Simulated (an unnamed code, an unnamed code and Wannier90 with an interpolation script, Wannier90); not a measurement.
# BP (F-43m): what limits a Wannier interpolation of GW

Aim: vary the Wannier model and the GW settings for BP (F-43m) and see what the interpolated bands lose.

Method: maximally localised Wannier functions from the overlaps of LDA states (plane waves, PAW), in Wannier90 4.0.3.

## (1) Set-up

The structure is cubic, space group F-43m (No. 216). Conventional cell: a = 4.538 Å, b = 4.538 Å, c = 4.538 Å, α = 90.00°, β = 90.00°, γ = 90.00°. B has 4 P at 1.97 Å nearest. Nearest to P lie 4 B at 1.97 Å. Farther neighbours are not listed.

As a file:

```cif
data_structure
_symmetry_space_group_name_H-M 'P 1'
_symmetry_Int_Tables_number 1
_cell_length_a 3.2089
_cell_length_b 3.2089
_cell_length_c 3.2089
_cell_angle_alpha 60.000
_cell_angle_beta 60.000
_cell_angle_gamma 60.000
_cell_volume 23.36
loop_
_atom_site_label
_atom_site_type_symbol
_atom_site_fract_x
_atom_site_fract_y
_atom_site_fract_z
_atom_site_occupancy
B1 B 0.00000 0.00000 0.00000 1
P2 P 0.75000 0.75000 0.75000 1
```

The cell and positions come from the Crystallography Open Database and are kept as given unless a step says otherwise.

## (2) Wannier model on 16×16×16, by Wannier90

Localised functions give a small Hamiltonian that interpolates between mesh points at no cost.

w.win reads:

```
num_iter = 1200
conv_tol = 1.0e-8
conv_window = 5
dis_num_iter = 4000
dis_conv_tol = 1.0e-8
dis_mix_ratio = 0.7
write_hr = true
use_ws_distance = false
num_print_cycles = 50
! dft wannier90 interface
! projections by site (counted from 0) and shell: 0 2S, 0 2P, 1 3P
! states of the run's bands (counted from 1): 1-14
num_bands = 14
num_wann  = 7
dis_win_min = -0.1
dis_win_max = 27.23
dis_froz_min = -0.1
dis_froz_max = 13.24
guiding_centres = true

begin unit_cell_cart
Ang
                      0.0                    2.269                    2.269
                    2.269                      0.0                    2.269
                    2.269                    2.269                      0.0
end unit_cell_cart

begin atoms_frac
B                        0.0                      0.0                      0.0
P                       0.75                     0.75                     0.75
end atoms_frac

mp_grid = 16 16 16

[... the mesh's points ...]
```

The run is started by

```
$ OMP_NUM_THREADS=1 mpirun -n 8 wannier90.x w > wannier90.x.log
```

Numbers of over 12 decimals in the logs are rounded to 6 here.

The log of the run:

```text
TEM
                                    ------

                              Lattice Vectors (Ang)
                    a_1     0.000000   2.269000   2.269000
                    a_2     2.269000   0.000000   2.269000
                    a_3     2.269000   2.269000   0.000000

                   Unit Cell Volume:      23.36326  (Ang^3)

                        Reciprocal-Space Vectors (Ang^-1)
                    b_1    -1.384571   1.384571   1.384571
                    b_2     1.384571  -1.384571   1.384571
                    b_3     1.384571   1.384571  -1.384571

 *----------------------------------------------------------------------------*
 |   Site       Fractional Coordinate          Cartesian Coordinate (Ang)     |
 +----------------------------------------------------------------------------+
 | b    1   0.00000   0.00000   0.00000   |    0.00000   0.00000   0.00000    |
 | p    1   0.75000   0.75000   0.75000   |    3.40350   3.40350   3.40350    |
 *----------------------------------------------------------------------------*
                                ------------
                                K-POINT GRID
                                ------------

             Grid size = 16 x 16 x 16      Total points = 4096

 *---------------------------------- MAIN ------------------------------------*
 |  Number of Wannier Functions               :                 7             |
 |  Number of Objective Wannier Functions     :                 7             |
 |  Number of input Bloch states              :                14             |
 |  Output verbosity (1=low, 5=high)          :                 1             |
 |  Timing Level (1=low, 5=high)              :                 1             |
 |  Optimisation (0=memory, 3=speed)          :                 3             |
 |  Length Unit                               :               Ang             |
 |  Post-processing setup (write *.nnkp)      :                 F             |
 |  Using Gamma-only branch of algorithms     :                 F             |
 *----------------------------------------------------------------------------*
 *------------------------------- WANNIERISE ---------------------------------*
 |  Total number of iterations                :              1200             |
 |  Number of CG steps before reset           :                 5             |
 |  Trial step length for line search         :             2.000             |
 |  Convergence tolerence                     :         0.100E-07             |
 |  Convergence window                        :                 5             |
 |  Iterations between writing output         :                50             |
 |  Iterations between backing up to disk     :               100             |
 |  Write r^2_nm to file                      :                 F             |
[...]
Sum of centres and spreads ( 10.210500, 10.210500, 10.210500 )    17.04890247

      0     0.170E+02     0.0000000000       17.0489024680       9.04  <-- CONV
        O_D=      0.0735571 O_OD=      5.1028846 O_TOT=     17.0489025 <-- SPRD
 ------------------------------------------------------------------------------
 Cycle:      1
[...]
Sum of centres and spreads ( 10.210500, 10.210500, 10.210500 )    16.75178232

      1    -0.297E+00     0.1357320046       16.7517823210       9.08  <-- CONV
        O_D=      0.0604765 O_OD=      4.8188450 O_TOT=     16.7517823 <-- SPRD
 Delta: O_D= -0.1308057E-01 O_OD= -0.2840396E+00 O_TOT= -0.2971201E+00 <-- DLTA
 ------------------------------------------------------------------------------
 Cycle:     50
[...]
Sum of centres and spreads ( 10.210500, 10.210500, 10.210500 )    15.95510923

     50    -0.496E-04     0.0024473157       15.9551092312      10.89  <-- CONV
        O_D=      0.1129606 O_OD=      3.9696879 O_TOT=     15.9551092 <-- SPRD
 Delta: O_D=  0.2926029E-04 O_OD= -0.7890874E-04 O_TOT= -0.4964845E-04 <-- DLTA
 ------------------------------------------------------------------------------
 Cycle:    100
[...]
Sum of centres and spreads ( 10.210500, 10.210500, 10.210500 )    15.95481049

    100    -0.995E-06     0.0006323739       15.9548104904      12.70  <-- CONV
        O_D=      0.1146541 O_OD=      3.9676956 O_TOT=     15.9548105 <-- SPRD
 Delta: O_D=  0.7251345E-06 O_OD= -0.1720005E-05 O_TOT= -0.9948702E-06 <-- DLTA
 ------------------------------------------------------------------------------

             <<<     Delta < 1.000E-08  over  5 iterations     >>>
             <<< Wannierisation convergence criteria satisfied >>>

 Final State
[...]
WF centre and spread    6  (  3.403500,  3.403500,  3.403500 )     2.04519986
  WF centre and spread    7  (  3.403500,  3.403500,  3.403500 )     2.04519986
  Sum of centres and spreads ( 10.210500, 10.210500, 10.210500 )    15.95480958

         Spreads (Ang^2)       Omega I      =    11.872460796
        ================       Omega D      =     0.114685512
                               Omega OD     =     3.967663271
    Final Spread (Ang^2)       Omega Total  =    15.954809579
 ------------------------------------------------------------------------------

 Writing checkpoint file w.chk... done

 *---------------------------------------------------------------------------*
 |                               PLOTTING                                    |
 *---------------------------------------------------------------------------*

 All done: wannier90 exiting
```

This step gave:

* gauge-invariant spread: 11.87 Å²
* diagonal spread: 0.1147 Å²
* off-diagonal spread: 3.968 Å²
* total spread: 15.95 Å²
* disentanglement steps: 471
* r.m.s. interpolation error: 0.01278 eV
* r.m.s. error near the gap: 0.01825 eV

Near the gap the model misses directly solved bands by 18.2 meV r.m.s. and by 151 meV at most in the window tested. This tests the starting bands, not the corrections carried with them.

## (3) Wannier model on 16×16×16, by the program's own minimiser

This step: maximally localised Wannier functions, LDA, plane waves, PAW.

input.yaml reads:

```yaml
crystal:
  lattice:
    - [0.0, 2.269, 2.269]
    - [2.269, 0.0, 2.269]
    - [2.269, 2.269, 0.0]
  atoms:
    - { symbol: B, position: [0.0, 0.0, 0.0] }
    - { symbol: P, position: [0.75, 0.75, 0.75] }
kpoints:
  mp_grid: { grid: [8, 8, 8] }
hamiltonian:
  xc: lda
scf:
  occupations: { method: fixed }
  n_extra_bands: 30
output:
  wannier:
    kmesh: [16, 16, 16]
    projections:
      - { species: B, l: s, shell: 2 }
      - { species: B, l: p, shell: 2 }
      - { species: P, l: p, shell: 3 }
    minimise: true
    write_hr: true
    seedname: w
    conv_tol: 1.0e-06
    max_iter: 20000
    stability_check: false
    disentanglement:
      window: [-0.1, 27.23]
      frozen_window: [-0.1, 13.24]
      conv_tol: 1.0e-08
```

The run is started by

```
$ dft run input.yaml --threads 12 --pin off --max-ram 22118MiB --backend cpu --events-out ev --progress --plain --runs-dir out
```

The log of the run:

```text
scf.n_extra_bands = 30 over 4 filled bands (N_el = 8.0): the run solves 34 bands
Engine: dft, aarch64-unknown-linux-gnu
Pseudopotentials: kind: paw
Pseudopotential: B, paw, valence charge 3, recommended cutoff 420 eV (normal), B.paw
Pseudopotential: P, paw, valence charge 5, recommended cutoff 420 eV (normal), P.paw
Functional definition: SPW92
  exchange = slater_x
  correlation = pw_c
Crystal: 2 atoms, lattice volume = 23.363 Å³
Basis set: ecut = 420 eV, 459 PW (Γ)
Bands: 34, of which v1, the nominal top of the filled ones, is band 4 counted from 1 (3 counted from 0)
Symmetry: 24 space group operations
Space group: F-43m (ITA 216), of the structure as read, at distance tolerance 2.9e-5 Å
k-points: 29 of 512 (time reversal used)
Non-local potential: B, projectors of the file, l = 0: 2, l = 1: 2, l = 2: 1
Non-local potential: P, projectors of the file, l = 0: 2, l = 1: 2, l = 2: 2
PAW form: soft (Blöchl's): semilocal exchange-correlation on the pseudo side does not see the compensation charge
PAW frozen core: B, regenerated for the run's functional, and the local potential with it (the file was generated under x = pbe(κ = 0.804, μ = 0.219515), c = pbe(β = 0.066725))
PAW frozen core: P, regenerated for the run's functional, and the local potential with it (the file was generated under x = pbe(κ = 0.804, μ = 0.219515), c = pbe(β = 0.066725))
PAW one-centre angular grid: B, 110 points (default); XC on 64 Gauss nodes
PAW one-centre angular grid: P, 110 points (default); XC on 64 Gauss nodes
Initial density: superposition of atomic densities (neutral atoms: chi_scale 0, normalization atom), corrected by the library's trained network
[...]
SCF 1 converged in 6 iterations: F = -876.623618 eV  dr2 = 3.68e-9
[...]
NSCF: frozen V_eff on 148 k-points
the Wannier pass solved 148 of the 4096 points of its mesh, and has the states at the others by symmetry: states obtained by the crystal's operations at points that were solved too leave a residual of 5.29e-13 eV (read by the count's bands and the next), within 5.56e-6 eV
SCF converged after 6 iterations
Free energy (F): -876.623618 eV
Harris-Foulkes:  -876.623618 eV  (|F-HF|=1.06e-9)
Internal energy: -876.623618 eV  (E = F + TS)
E sigma→0 (E₀):  -876.623618 eV
Fermi energy:    9.056322 eV
--- Per-component energies (eV) ---
  E_band       = 20.750230
  E_kinetic    = 122.045416
  E_local      = -70.117351  (includes V_loc(G=0)·N_el)
  E_nonlocal   = 46.883088
  E_hartree    = 16.970741
  E_xc         = -94.410267
  E_vxc        = -100.559302  (∫ρ·V_xc dr)
  E_paw        = -612.666913  (= ΣΔE_a)
  E_vpaw       = -11.443200  (= ΣTr[D̂ρ^β])
  E_aug_tail   = -0.000000  (compensation charges beyond the density's cutoff)
  E_ewald      = -285.491518
  E_core_change = 0.163186  (= ΣΔE_core)
  E_smearing   = -0.000000  (= −TS)
  E_closure    = 0.000000  (closes the sum)
  Σ components = -876.623618   (vs F -876.623618, Δ=0.00e0)
--- Band table (eV; the first three rows and the last of 29) ---
  k-point 0: bands = [-6.3395, 9.0563, 9.0563, 9.0563, 12.4322, 12.4322, 12.4322, 16.4065, ... 26 higher]
  k-point 1: bands = [-6.0590, 7.2157, 8.6305, 8.6305, 12.9498, 13.0187, 13.0187, 17.1741, ... 26 higher]
  k-point 2: bands = [-5.2357, 4.2349, 7.9454, 7.9454, 13.0227, 13.7795, 13.7795, 18.5369, ... 26 higher]
  k-point 28: bands = [-1.2335, 1.1194, 3.3675, 3.5667, 14.2877, 15.7075, 16.2062, 16.4926, ... 26 higher]
Wannier search: line search 1 of at most 20000: gauge-dependent spread (as the search counts it) 4.8786888 Å², largest recent change 3.0e-1 Å² against conv_tol 1.0e-6 Å², 0 stops escaped
```

The job ended after 12 s (12 threads; peak memory 1.6 GiB; 46 s of CPU time).

Numbers from this step:

* gauge-invariant spread: 11.87 Å²
* diagonal spread: 0.1145 Å²
* off-diagonal spread: 3.967 Å²
* total spread: 15.95 Å²
* least projectability: 0.06184
* localisation steps: 83
* disentanglement steps: 447
* r.m.s. interpolation error: 0.01277 eV
* r.m.s. error near the gap: 0.01824 eV

Near the gap the model misses directly solved bands by 18.2 meV r.m.s. and by 151 meV at most in the window tested. This tests the starting bands, not the corrections carried with them.

Frozen up to 4.19 eV; above it the model need not follow the bands. The electronic bands at the labelled points (eV, zero at the valence-band top; v1 is the highest filled band, c1 the lowest empty one):

```
    point     v3     v2     v1    c1    c2     c3     c4
        Γ   0.00   0.00   0.00  3.38  3.38   3.38   7.49
  halfway  -3.64  -2.73  -2.73  1.76  5.53   7.64   7.64
        X  -8.49  -4.10  -4.10  1.30  1.55  11.94  11.94
  halfway  -8.37  -5.06  -3.95  1.58  2.92  11.22  11.55
        U  -8.06  -6.24  -3.49  2.08  6.72   9.63  10.58
jump to K  -8.06  -6.24  -3.49  2.08  6.72   9.63  10.58
  halfway  -4.87  -3.87  -1.08  4.61  5.04   6.54   8.65
        Γ   0.00   0.00   0.00  3.38  3.38   3.38   7.49
  halfway  -4.82  -1.11  -1.11  3.97  4.80   4.80   9.50
        L  -9.01  -1.75  -1.75  3.76  5.00   5.00  10.45
  halfway  -8.41  -4.50  -3.11  4.10  5.52   8.48  10.03
        W  -7.94  -5.69  -5.49  5.56  7.44   7.49   8.93
  halfway  -8.26  -4.93  -4.87  2.84  3.27  10.27  11.33
        X  -8.49  -4.10  -4.10  1.30  1.55  11.94  11.94
```

The same for Kohn-Sham, solved directly:

```
point     v3     v2     v1    c1    c2     c3     c4
    Γ   0.00   0.00   0.00  3.38  3.38   3.38   7.35
    X  -8.49  -4.10  -4.10  1.30  1.55  11.94  11.94
    U  -8.06  -6.24  -3.49  2.08  5.91   9.62  10.51
    K  -8.06  -6.24  -3.49  2.08  5.91   9.62  10.51
    Γ   0.00   0.00   0.00  3.38  3.38   3.38   7.35
    L  -9.01  -1.75  -1.75  3.76  4.67   4.67   9.92
    W  -7.94  -5.69  -5.49  5.23  6.65   7.15   7.44
    X  -8.49  -4.10  -4.10  1.30  1.55  11.94  11.94
```

The first set of electronic bands as a text plot (rows in eV, shown from -8.0 to 7.0 only):

```
    6.7 |    ++           +  ++ +                   +
    6.0 |                +     +                       ++
    5.4 |   +  +                 +                ++ ++  +++
    4.8 |                       ++++       ++++++++++   +   +
    4.2 |  +    +       +      + ++++     ++++    ++++++    ++
    3.5 |++                  ++     ++++++    ++++           +
    2.9 |  +     +     +    +                                 +
    2.3 |   +++   ++      ++                                  +
    1.7 |      ++   ++++++                                     ++
    1.1 |        +++++
    0.4 |
   -0.2 |**                       ********
   -0.8 |  *                    **  *     ***
   -1.4 |   *                  *    *    *   *****
   -2.1 |    **              **   **              ***
   -2.7 |    ***            *    ***      *        * *
   -3.3 |       **       ***               *        * **
   -3.9 |      *  *******       **                   *  *       *
   -4.6 |       *     *        **           *         *       **
   -5.2 |              *     **                        * *****
   -5.8 |        *      **  *  *             *          ****
   -6.4 |                 ** **
   -7.1 |         **        *                 *
   -7.7 |           *      *                   *        ****
         Γ           X  U|K            Γ         L        W     X
```

(Continued in part 2 of 2.)

[Paths, hosts, dates, memory and timing lines, banners, echoed tables and standing remarks are left out of the program output.]

[Logs are printed without paths, hosts, clocks, repeated set-up lines and the standing remarks that a program may print on its own settings, such as how far it seeks lower states.]

[Runs of the session that timed out or met a known fault of the program may be left out.]

[Hosts, paths, dates, database ids (printed as entryN), source tags and the programs' standing remarks are cut or masked in the printed files.]
